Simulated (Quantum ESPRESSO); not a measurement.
# In2S2, 1 layer, stepped through the field along the normal, part 3 of 4

Wanted: a table for In2S2, 1 layer against the field along the normal, and what can be fitted to it.

Quantum ESPRESSO 7.5; plane-wave DFT, PBE, GBRV ultrasoft pseudopotentials.

So far. Step 2 (Variable-cell relaxation of the reference):  The last row is no step: it is a fresh SCF in the final cell with a new plane-wave basis, +0 meV from the row before.

**5. Band structure, 0 V/Å**

Bands along a path place the edges.

File m0.bands.in:

```
&control
  prefix = 'm0.bands'
  outdir = './out'
  pseudo_dir = './pseudo'
  calculation = 'bands'
  tefield = .true.
  dipfield = .true.
/
&system
  ibrav = 0
  nat = 4
  ntyp = 2
  ecutwfc = 40
  ecutrho = 200
  occupations = 'smearing'
  smearing = 'fd'
  degauss = 0.002
  edir = 3
  emaxpos = 0.97
  eopreg = 0.04
  eamp = 0.0
  nbnd = 25
/
&electrons
  conv_thr = 1e-07
  mixing_beta = 0.4
  electron_maxstep = 120
  mixing_mode = 'local-TF'
/
ATOMIC_SPECIES
  S   32.0600  s_pbe_v1.4.uspp.F.UPF
  In  114.8180  in_pbe_v1.4.uspp.F.UPF
CELL_PARAMETERS angstrom
  3.87086166500000 0.00000000000000 0.00000000000000
  -1.93543083300000 3.35226453700000 0.00000000000000
  0.00000000000000 0.00000000000000 22.01255609800000
ATOMIC_POSITIONS crystal
  S   0.333333333300 0.666666666700 0.382207620500
  In  0.000000000000 0.000000000000 0.436465099200
  In  0.000000000000 0.000000000000 0.563534900800
  S   0.333333333300 0.666666666700 0.617792379500
K_POINTS crystal_b
4
  0.0000000000 0.0000000000 0.0000000000 10
  0.5000000000 0.0000000000 0.0000000000 10
  0.3333333333 0.3333333333 0.0000000000 10
  0.0000000000 0.0000000000 0.0000000000 1
```

Command:

```bash
$ cp -r out/m0.scf.save out/m0.bands.save
$ cp out/m0.scf.xml out/m0.bands.xml
$ OMP_NUM_THREADS=1 mpirun -n 4 pw.x -nk 4 -in m0.bands.in > m0.bands.out
```

What it wrote:

```text
[banner, memory and clock lines left out]
Program PWSCF v.7.5 starts

          URL

     Presently no symmetry can be used with electric field

     Atomic positions and unit cell read from directory:
     ./out/m0.bands.save/

     G-vector sticks info

     bravais-lattice index     =            0
     lattice parameter (alat)  =       7.3149  a.u.
     unit-cell volume          =    1927.5827 (a.u.)^3
     number of atoms/cell      =            4
     number of atomic types    =            2
     number of electrons       =        38.00
     number of Kohn-Sham states=           25
     kinetic-energy cutoff     =      40.0000  Ry
     charge density cutoff     =     200.0000  Ry
     Exchange-correlation=  SLA  PW   PBX  PBC
                           (   1   4   3   4   0   0   0)

     celldm(1)=   7.314868  celldm(2)=   0.000000  celldm(3)=   0.000000
     celldm(4)=   0.000000  celldm(5)=   0.000000  celldm(6)=   0.000000

     crystal axes: (cart. coord. in units of alat)
               a(1) = (   1.000000   0.000000   0.000000 )
               a(2) = (  -0.500000   0.866025   0.000000 )
               a(3) = (   0.000000   0.000000   5.686733 )

     reciprocal axes: (cart. coord. in units 2 pi/alat)
               b(1) = (  1.000000  0.577350 -0.000000 )
               b(2) = (  0.000000  1.154701  0.000000 )
               b(3) = (  0.000000 -0.000000  0.175848 )

     PseudoPot. # 1 for S  read from file:
     ./pseudo/s_pbe_v1.4.uspp.F.UPF
     Pseudo is Ultrasoft + core correction, Zval =  6.0
     Generated by new atomic code, or converted to UPF format
     Using radial grid of  907 points,  6 beta functions with:
                l(1) =   0
                l(2) =   0
                l(3) =   1
                l(4) =   1
                l(5) =   2
                l(6) =   2
     Q(r) pseudized with  8 coefficients,  rinner =    1.300   1.300   1.300
                                                       1.300   1.300

     PseudoPot. # 2 for In read from file:
     ./pseudo/in_pbe_v1.4.uspp.F.UPF
     Pseudo is Ultrasoft + core correction, Zval = 13.0
     Generated by new atomic code, or converted to UPF format
     Using radial grid of  889 points,  6 beta functions with:
                l(1) =   0
                l(2) =   0
                l(3) =   1
                l(4) =   1
                l(5) =   2
                l(6) =   2
     Q(r) pseudized with  6 coefficients,  rinner =    1.400   1.400   1.400
                                                       1.400   1.400

     atomic species   valence    mass     pseudopotential
     S                 6.00    32.06000     S ( 1.00)
     In               13.00   114.81800     In( 1.00)

     No symmetry found

   Cartesian axes

     site n.     atom                  positions (alat units)
         1        S      tau(   1) = (  -0.0000000   0.5773503   2.1735126  )
         2        In     tau(   2) = (   0.0000000   0.0000000   2.4820604  )
         3        In     tau(   3) = (   0.0000000   0.0000000   3.2046724  )
         4        S      tau(   4) = (  -0.0000000   0.5773503   3.5132202  )

     number of k points=    31  Fermi-Dirac smearing, width (Ry)=  0.0020
                       cart. coord. in units 2pi/alat
        k(    1) = (   0.0000000   0.0000000   0.0000000), wk =   0.0645161
        k(    2) = (   0.0500000   0.0288675   0.0000000), wk =   0.0645161
        k(    3) = (   0.1000000   0.0577350   0.0000000), wk =   0.0645161
        k(    4) = (   0.1500000   0.0866025   0.0000000), wk =   0.0645161
        k(    5) = (   0.2000000   0.1154701   0.0000000), wk =   0.0645161
        k(    6) = (   0.2500000   0.1443376   0.0000000), wk =   0.0645161
        k(    7) = (   0.3000000   0.1732051   0.0000000), wk =   0.0645161
        k(    8) = (   0.3500000   0.2020726   0.0000000), wk =   0.0645161
        k(    9) = (   0.4000000   0.2309401   0.0000000), wk =   0.0645161
        k(   10) = (   0.4500000   0.2598076   0.0000000), wk =   0.0645161
        k(   11) = (   0.5000000   0.2886751   0.0000000), wk =   0.0645161
        k(   12) = (   0.4833333   0.3175426   0.0000000), wk =   0.0645161
        k(   13) = (   0.4666667   0.3464102   0.0000000), wk =   0.0645161
        k(   14) = (   0.4500000   0.3752777   0.0000000), wk =   0.0645161
        k(   15) = (   0.4333333   0.4041452   0.0000000), wk =   0.0645161
        k(   16) = (   0.4166667   0.4330127   0.0000000), wk =   0.0645161
        k(   17) = (   0.4000000   0.4618802   0.0000000), wk =   0.0645161
        k(   18) = (   0.3833333   0.4907477   0.0000000), wk =   0.0645161
        k(   19) = (   0.3666667   0.5196152   0.0000000), wk =   0.0645161
        k(   20) = (   0.3500000   0.5484828   0.0000000), wk =   0.0645161
        k(   21) = (   0.3333333   0.5773503   0.0000000), wk =   0.0645161
        k(   22) = (   0.3000000   0.5196152   0.0000000), wk =   0.0645161
        k(   23) = (   0.2666667   0.4618802   0.0000000), wk =   0.0645161
        k(   24) = (   0.2333333   0.4041452   0.0000000), wk =   0.0645161
        k(   25) = (   0.2000000   0.3464102   0.0000000), wk =   0.0645161
        k(   26) = (   0.1666667   0.2886751   0.0000000), wk =   0.0645161
        k(   27) = (   0.1333333   0.2309401   0.0000000), wk =   0.0645161
        k(   28) = (   0.1000000   0.1732051   0.0000000), wk =   0.0645161
        k(   29) = (   0.0666667   0.1154701   0.0000000), wk =   0.0645161
        k(   30) = (   0.0333333   0.0577350   0.0000000), wk =   0.0645161
        k(   31) = (   0.0000000   0.0000000   0.0000000), wk =   0.0645161

     Dense  grid:    92263 G-vectors     FFT dimensions: (  36,  36, 192)

     Smooth grid:    65933 G-vectors     FFT dimensions: (  30,  30, 180)

     The potential is recalculated from file :
     ./out/m0.bands.save/charge-density

     negative rho (up, down):  1.446E-04 0.000E+00

     Adding external electric field

     Computed dipole along edir(3) :
        Dipole                0.0000 Ry au,          0.0000 Debye
        Dipole field          0.0000 Ry au,

        Potential amp.       -0.0000 Ry
        Total length         39.9338 bohr

     Starting wfcs are   26 randomized atomic wfcs

     Band Structure Calculation
     Davidson diagonalization with overlap

     ethr =  2.63E-10,  avg # of iterations = 48.1

     End of band structure calculation

          k = 0.0000 0.0000 0.0000 (  8321 PWs)   bands (ev):

   -15.8547 -15.6607 -15.6607 -15.5870 -15.5870 -15.5512 -15.5512 -15.4159
   -15.3696 -15.3696 -14.3478 -14.1528  -7.2096  -4.8297  -2.6432  -2.6432
    -2.5806  -2.5806  -2.0216  -0.0769   1.3603   3.6914   3.6914   3.9931
     4.0798

[...]
-15.8842 -15.7516 -15.7499 -15.6490 -15.5648 -15.5512 -15.5286 -15.4241
   -15.3725 -15.2898 -13.9215 -13.7608  -7.0114  -5.1377  -4.0271  -3.6623
    -3.0322  -2.9283  -1.9392   0.9359   1.7921   3.0182   3.5523   3.9190
     4.4525

          k = 0.2500 0.1443 0.0000 (  8267 PWs)   bands (ev):

   -15.9151 -15.8014 -15.7629 -15.6467 -15.5709 -15.5356 -15.5156 -15.4304
   -15.3734 -15.2654 -13.7249 -13.5776  -6.9804  -5.4648  -4.3929  -3.7645
    -3.1899  -3.0702  -1.9805   1.0795   1.3683   3.2423   3.2760   3.9475
     4.6885

          k = 0.3000 0.1732 0.0000 (  8217 PWs)   bands (ev):

   -15.9503 -15.8465 -15.7653 -15.6455 -15.5766 -15.5201 -15.5011 -15.4365
   -15.3739 -15.2436 -13.5185 -13.3853  -7.0240  -5.8547  -4.6154  -3.7556
    -3.3396  -3.2052  -2.0843   1.0082   1.0986   2.9945   3.3353   3.9425
     4.9793

          k = 0.3500 0.2021 0.0000 (  8223 PWs)   bands (ev):

   -15.9827 -15.8834 -15.7641 -15.6454 -15.5818 -15.5065 -15.4872 -15.4421
   -15.3739 -15.2254 -13.3201 -13.2012  -7.1512  -6.2312  -4.6691  -3.6955
    -3.4687  -3.3219  -2.2571   0.7550   1.0312   2.8032   3.2520   3.9165
     5.2792

          k = 0.4000 0.2309 0.0000 (  8224 PWs)   bands (ev):

   -16.0080 -15.9108 -15.7619 -15.6457 -15.5857 -15.4963 -15.4755 -15.4464
   -15.3735 -15.2119 -13.1515 -13.0456  -7.3160  -6.5399  -4.5952  -3.6249
    -3.5677  -3.4115  -2.4731   0.6056   0.9342   2.6615   3.1343   3.8851
     5.5328

          k = 0.4500 0.2598 0.0000 (  8210 PWs)   bands (ev):

   -16.0238 -15.9275 -15.7602 -15.6460 -15.5881 -15.4898 -15.4679 -15.4491
   -15.3730 -15.2034 -13.0367 -12.9403  -7.4495  -6.7423  -4.4802  -3.6297
    -3.5710  -3.4677  -2.6671   0.5340   0.8559   2.5721   3.0455   3.8611
     5.7109

          k = 0.5000 0.2887 0.0000 (  8212 PWs)   bands (ev):

   -16.0292 -15.9332 -15.7596 -15.6462 -15.5889 -15.4876 -15.4651 -15.4502
   -15.3729 -15.2006 -12.9957 -12.9029  -7.5001  -6.8128  -4.4244  -3.6508
    -3.5510  -3.4868  -2.7487   0.5136   0.8264   2.5413   3.0133   3.8522
     5.7829

          k = 0.4833 0.3175 0.0000 (  8212 PWs)   bands (ev):

   -16.0289 -15.9332 -15.7595 -15.6471 -15.5881 -15.4883 -15.4660 -15.4494
   -15.3733 -15.2006 -12.9915 -12.8991  -7.4955  -6.8080  -4.4277  -3.6779
    -3.6047  -3.4678  -2.7472   0.5395   0.8568   2.5684   3.0427   3.7679
     5.8298

          k = 0.4667 0.3464 0.0000 (  8234 PWs)   bands (ev):

   -16.0281 -15.9332 -15.7593 -15.6498 -15.5859 -15.4904 -15.4686 -15.4472
   -15.3747 -15.2005 -12.9792 -12.8878  -7.4821  -6.7938  -4.4423  -3.7484
    -3.7245  -3.4458  -2.7432   0.6089   0.9403   2.6494   3.1316   3.5557
     5.8088

          k = 0.4500 0.3753 0.0000 (  8236 PWs)   bands (ev):

   -16.0268 -15.9332 -15.7588 -15.6538 -15.5825 -15.4932 -15.4726 -15.4439
   -15.3769 -15.2004 -12.9596 -12.8699  -7.4609  -6.7712  -4.4824  -3.8893
    -3.8319  -3.4263  -2.7385   0.7009   1.0572   2.7815   3.2697   3.2986
     5.5854

          k = 0.4333 0.4041 0.0000 (  8232 PWs)   bands (ev):

   -16.0253 -15.9333 -15.7584 -15.6584 -15.5780 -15.4962 -15.4778 -15.4399
   -15.3799 -15.2002 -12.9341 -12.8466  -7.4335  -6.7419  -4.5661  -4.0820
    -3.8906  -3.4064  -2.7353   0.7902   1.1854   2.9533   3.0147   3.4903
     5.3757

          k = 0.4167 0.4330 0.0000 (  8218 PWs)   bands (ev):

   -16.0239 -15.9337 -15.7577 -15.6633 -15.5728 -15.4991 -15.4838 -15.4354
   -15.3835 -15.1999 -12.9046 -12.8196  -7.4024  -6.7085  -4.6943  -4.2838
    -3.9046  -3.3855  -2.7365   0.8550   1.3079   2.7748   3.1380   3.7482
     5.2236

          k = 0.4000 0.4619 0.0000 (  8206 PWs)   bands (ev):

   -16.0229 -15.9344 -15.7571 -15.6679 -15.5671 -15.5015 -15.4902 -15.4306
   -15.3875 -15.1995 -12.8736 -12.7913  -7.3709  -6.6745  -4.8442  -4.4768
    -3.8810  -3.3644  -2.7447   0.8835   1.4146   2.5864   3.2922   4.0374
     5.1754

          k = 0.3833 0.4907 0.0000 (  8220 PWs)   bands (ev):

   -16.0223 -15.9354 -15.7566 -15.6719 -15.5615 -15.5034 -15.4965 -15.4258
   -15.3919 -15.1991 -12.8438 -12.7641  -7.3428  -6.6442  -4.9879  -4.6448
    -3.8356  -3.3445  -2.7616   0.8768   1.5005   2.4576   3.3775   4.3273
     5.2629

          k = 0.3667 0.5196 0.0000 (  8180 PWs)   bands (ev):

   -16.0221 -15.9364 -15.7560 -15.6748 -15.5563 -15.5044 -15.5019 -15.4212
   -15.3960 -15.1986 -12.8185 -12.7409  -7.3219  -6.6219  -5.1040  -4.7738
    -3.7831  -3.3278  -2.7858   0.8490   1.5625   2.3828   3.3957   4.5762
     5.4668

          k = 0.3500 0.5485 0.0000 (  8192 PWs)   bands (ev):

   -16.0224 -15.9373 -15.7557 -15.6767 -15.5528 -15.5056 -15.5050 -15.4176
   -15.3994 -15.1983 -12.8008 -12.7248  -7.3102  -6.6101  -5.1784  -4.8539
    -3.7387  -3.3163  -2.8107   0.8202   1.5988   2.3484   3.3834   4.7387
     5.7030

          k = 0.3333 0.5774 0.0000 (  8184 PWs)   bands (ev):

   -16.0225 -15.9377 -15.7555 -15.6772 -15.5515 -15.5069 -15.5051 -15.4162
   -15.4008 -15.1981 -12.7943 -12.7188  -7.3072  -6.6074  -5.2038  -4.8805
    -3.7199  -3.3120  -2.8227   0.8080   1.6100   2.3397   3.3747   4.7912
     5.8106

          k = 0.3000 0.5196 0.0000 (  8203 PWs)   bands (ev):

   -16.0209 -15.9353 -15.7562 -15.6752 -15.5554 -15.5052 -15.5033 -15.4204
   -15.3968 -15.1991 -12.8257 -12.7475  -7.3068  -6.6005  -5.1084  -4.7856
    -3.8117  -3.3319  -2.7540   0.8656   1.5792   2.3599   3.4183   4.6520
     5.5990

          k = 0.2667 0.4619 0.0000 (  8201 PWs)   bands (ev):

   -16.0136 -15.9257 -15.7583 -15.6698 -15.5621 -15.5064 -15.4984 -15.4262
   -15.3908 -15.2032 -12.9275 -12.8403  -7.2710  -6.5306  -4.8572  -4.5451
    -4.0407  -3.3945  -2.5707   1.0243   1.5283   2.4105   3.5179   4.3995
     5.1690

          k = 0.2333 0.4041 0.0000 (  8221 PWs)   bands (ev):

   -15.9974 -15.9063 -15.7617 -15.6630 -15.5671 -15.5107 -15.4978 -15.4302
   -15.3857 -15.2123 -13.0972 -12.9959  -7.1771  -6.3501  -4.5164  -4.2756
    -4.2215  -3.4918  -2.3517   1.2312   1.4912   2.5162   3.6101   4.1484
     4.7225

          k = 0.2000 0.3464 0.0000 (  8237 PWs)   bands (ev):

   -15.9712 -15.8755 -15.7650 -15.6565 -15.5693 -15.5188 -15.5028 -15.4313
   -15.3814 -15.2273 -13.3164 -13.1981  -7.0564  -6.0556  -4.4565  -4.0862
    -3.8666  -3.5967  -2.1563   1.4436   1.4511   2.7074   3.6519   3.8989
     4.4222

          k = 0.1667 0.2887 0.0000 (  8243 PWs)   bands (ev):

   -15.9366 -15.8330 -15.7662 -15.6519 -15.5683 -15.5307 -15.5126 -15.4294
   -15.3779 -15.2483 -13.5591 -13.4234  -6.9757  -5.6803  -4.4211  -3.7050
    -3.6853  -3.4849  -2.0182   1.3562   1.6807   2.9185   3.6448   3.6552
     4.3517

          k = 0.1333 0.2309 0.0000 (  8245 PWs)   bands (ev):

   -15.8997 -15.7799 -15.7604 -15.6501 -15.5650 -15.5454 -15.5246 -15.4252
   -15.3749 -15.2743 -13.8001 -13.6478  -6.9783  -5.2951  -4.1718  -3.6940
    -3.3176  -3.1704  -1.9474   1.1560   1.9979   2.8576   3.6141   3.7015
     4.4286

          k = 0.1000 0.1732 0.0000 (  8241 PWs)   bands (ev):

   -15.8717 -15.7402 -15.7199 -15.6517 -15.5606 -15.5604 -15.5359 -15.4200
   -15.3725 -15.3036 -14.0174 -13.8498  -7.0442  -5.0083  -3.7524  -3.5152
    -3.0190  -2.9110  -1.9331   0.8421   2.3645   2.5271   3.7417   3.8951
     4.4018

          k = 0.0667 0.1155 0.0000 (  8279 PWs)   bands (ev):

   -15.8587 -15.7061 -15.6592 -15.6554 -15.5742 -15.5558 -15.5445 -15.4157
   -15.3708 -15.3339 -14.1922 -14.0113  -7.1258  -4.8750  -3.2614  -3.1533
    -2.8070  -2.7254  -1.9548   0.4550   1.9551   2.9662   3.7735   4.1074
     4.1787

          k = 0.0333 0.0577 0.0000 (  8293 PWs)   bands (ev):

   -15.8551 -15.6738 -15.6591 -15.6085 -15.5836 -15.5524 -15.5495 -15.4145
   -15.3699 -15.3593 -14.3073 -14.1162  -7.1873  -4.8362  -2.8306  -2.7614
    -2.6834  -2.6163  -1.9944   0.0890   1.5348   3.4573   3.7222   4.0474
     4.1079

          k = 0.0000 0.0000 0.0000 (  8321 PWs)   bands (ev):

   -15.8547 -15.6607 -15.6607 -15.5870 -15.5870 -15.5512 -15.5512 -15.4159
   -15.3696 -15.3696 -14.3478 -14.1528  -7.2096  -4.8297  -2.6432  -2.6432
    -2.5806  -2.5806  -2.0216  -0.0769   1.3603   3.6914   3.6914   3.9931
     4.0798

     XML data file, pseudopotentials, collected wavefunctions

                                        0.00s GPU  (     502 calls)
```

Run time: 24 s. Hardware: 4 MPI ranks of Arm Neoverse V2, shared host; peak memory 0.4 GiB; 95 s of CPU time.

This step gave:

```
valence top, on the run's zero       : -1.933 eV
conduction bottom, on the run's zero : -0.07693 eV
gap by band count                    : 1.856 eV
```

Band numbers count within the set of bands kept for display. The electronic bands at the labelled points (eV, zero at the highest filled level of the SCF mesh; v1 is the highest filled band, c1 the lowest empty one):

```csv
point,v4,v3,v2,v1,c1,c2,c3,c4
Γ,-0.71,-0.64,-0.64,-0.09,1.86,3.30,5.63,5.63
halfway,-1.83,-1.25,-1.13,-0.04,3.02,3.30,5.18,5.21
M,-1.71,-1.61,-1.55,-0.81,2.45,2.76,4.48,4.95
halfway,-2.35,-1.97,-1.45,-0.80,2.79,3.24,4.71,5.07
K,-2.94,-1.78,-1.38,-0.89,2.74,3.55,4.28,5.31
halfway,-1.77,-1.75,-1.55,-0.08,3.29,3.62,4.85,5.58
Γ,-0.71,-0.64,-0.64,-0.09,1.86,3.30,5.63,5.63
```

Along this path the valence top lies between K and Γ and the conduction bottom at Γ.

**6. Self-consistent run, 0.05 V/Å**

File m1.scf.in:

```
&control
  prefix = 'm1.scf'
  outdir = './out'
  pseudo_dir = './pseudo'
  calculation = 'scf'
  tprnfor = .true.
  tefield = .true.
  dipfield = .true.
/
&system
  ibrav = 0
  nat = 4
  ntyp = 2
  ecutwfc = 40
  ecutrho = 200
  occupations = 'smearing'
  smearing = 'fd'
  degauss = 0.002
  edir = 3
  emaxpos = 0.97
  eopreg = 0.04
  eamp = 0.00097235
  nbnd = 25
/
&electrons
  conv_thr = 1e-09
  mixing_beta = 0.4
  electron_maxstep = 120
  mixing_mode = 'plain'
  startingpot = 'file'
/
ATOMIC_SPECIES
  S   32.0600  s_pbe_v1.4.uspp.F.UPF
  In  114.8180  in_pbe_v1.4.uspp.F.UPF
CELL_PARAMETERS angstrom
  3.87086166500000 0.00000000000000 0.00000000000000
  -1.93543083300000 3.35226453700000 0.00000000000000
  0.00000000000000 0.00000000000000 22.01255609800000
ATOMIC_POSITIONS crystal
  S   0.333333333300 0.666666666700 0.382207620500
  In  0.000000000000 0.000000000000 0.436465099200
  In  0.000000000000 0.000000000000 0.563534900800
  S   0.333333333300 0.666666666700 0.617792379500
K_POINTS automatic
  6 6 1 0 0 0
```

Command:

```bash
$ cp -r out/m0.scf.save out/m1.scf.save
$ OMP_NUM_THREADS=1 mpirun -n 4 pw.x -nk 2 -in m1.scf.in > m1.scf.out
```

What it wrote:

```text
[banner, memory and clock lines left out]
Program PWSCF v.7.5 starts
[...]
number of electrons       =        38.00
     number of Kohn-Sham states=           25
     kinetic-energy cutoff     =      40.0000  Ry
     charge density cutoff     =     200.0000  Ry
[...]
number of k points=    20  Fermi-Dirac smearing, width (Ry)=  0.0020
[...]
Dense  grid:    92263 G-vectors     FFT dimensions: (  36,  36, 192)
[...]
The initial density is read from file :
[...]
negative rho (up, down):  1.446E-04 0.000E+00
[...]
Starting wfcs are   26 randomized atomic wfcs
[...]
negative rho (up, down):  1.444E-04 0.000E+00
[...]
estimated scf accuracy    <       0.00294984 Ry
[...]
negative rho (up, down):  1.444E-04 0.000E+00
[...]
estimated scf accuracy    <       0.02120110 Ry
[...]
negative rho (up, down):  1.444E-04 0.000E+00
[...]
estimated scf accuracy    <       0.00000367 Ry
[...]
negative rho (up, down):  1.445E-04 0.000E+00
[...]
estimated scf accuracy    <       0.00000061 Ry
[...]
negative rho (up, down):  1.445E-04 0.000E+00
[...]
estimated scf accuracy    <       0.00000005 Ry
[...]
negative rho (up, down):  1.445E-04 0.000E+00
[...]
estimated scf accuracy    <       0.00000001 Ry
[...]
negative rho (up, down):  1.445E-04 0.000E+00
[...]
estimated scf accuracy    <          3.2E-09 Ry
[...]
negative rho (up, down):  1.446E-04 0.000E+00
[...]
Computed dipole along edir(3) :
        Dipole                0.0461 Ry au,          0.1171 Debye
        Dipole field          0.0003 Ry au,
        E field amplitude [Ha a.u.]:  9.7235E-04
        Potential amp.        0.0537 Ry
        Total length         39.9338 bohr
[...]
the Fermi energy is    -0.7223 ev
!    total energy              =    -315.30355824 Ry
     estimated scf accuracy    <          1.5E-10 Ry
     smearing contrib. (-TS)   =      -0.00000000 Ry
     internal energy E=F+TS    =    -315.30355824 Ry
[...]
one-electron contribution =   -1424.26138748 Ry
     hartree contribution      =     726.33034968 Ry
     xc contribution           =     -92.47347635 Ry
     ewald contribution        =     475.10103169 Ry
     electric field correction =      -0.00007577 Ry
     convergence has been achieved in   8 iterations
     negative rho (up, down):  1.446E-04 0.000E+00
[...]
Total force =     0.004918     Total SCF correction =     0.000040
[...]
```

Wall time 24 s (4 MPI ranks); peak memory 0.38 GiB; 95 s of CPU time.

Numbers from this step:

```
free energy                          : -4289.9235 eV
Fermi energy                         : -0.7223 eV
dipole along the normal              : 0.02438 e·Å
valence top, on the run's zero       : -1.929 eV
conduction bottom, on the run's zero : -0.06947 eV
gap by band count                    : 1.859 eV
```

[end of part 3 of 4]

[Logs are printed without paths, hosts, clocks, repeated set-up lines and the standing remarks that a program may print on its own settings, such as how far it seeks lower states.]

[Hosts, paths, dates, database ids (printed as entryN), source tags and the programs' standing remarks are cut or masked in the printed files.]

[Maps of the electrostatic potential energy from the unnamed code leave out the sawtooth potential of an applied field or a dipole correction, so their vacuum need not be flat; planar profiles and work functions include it.]
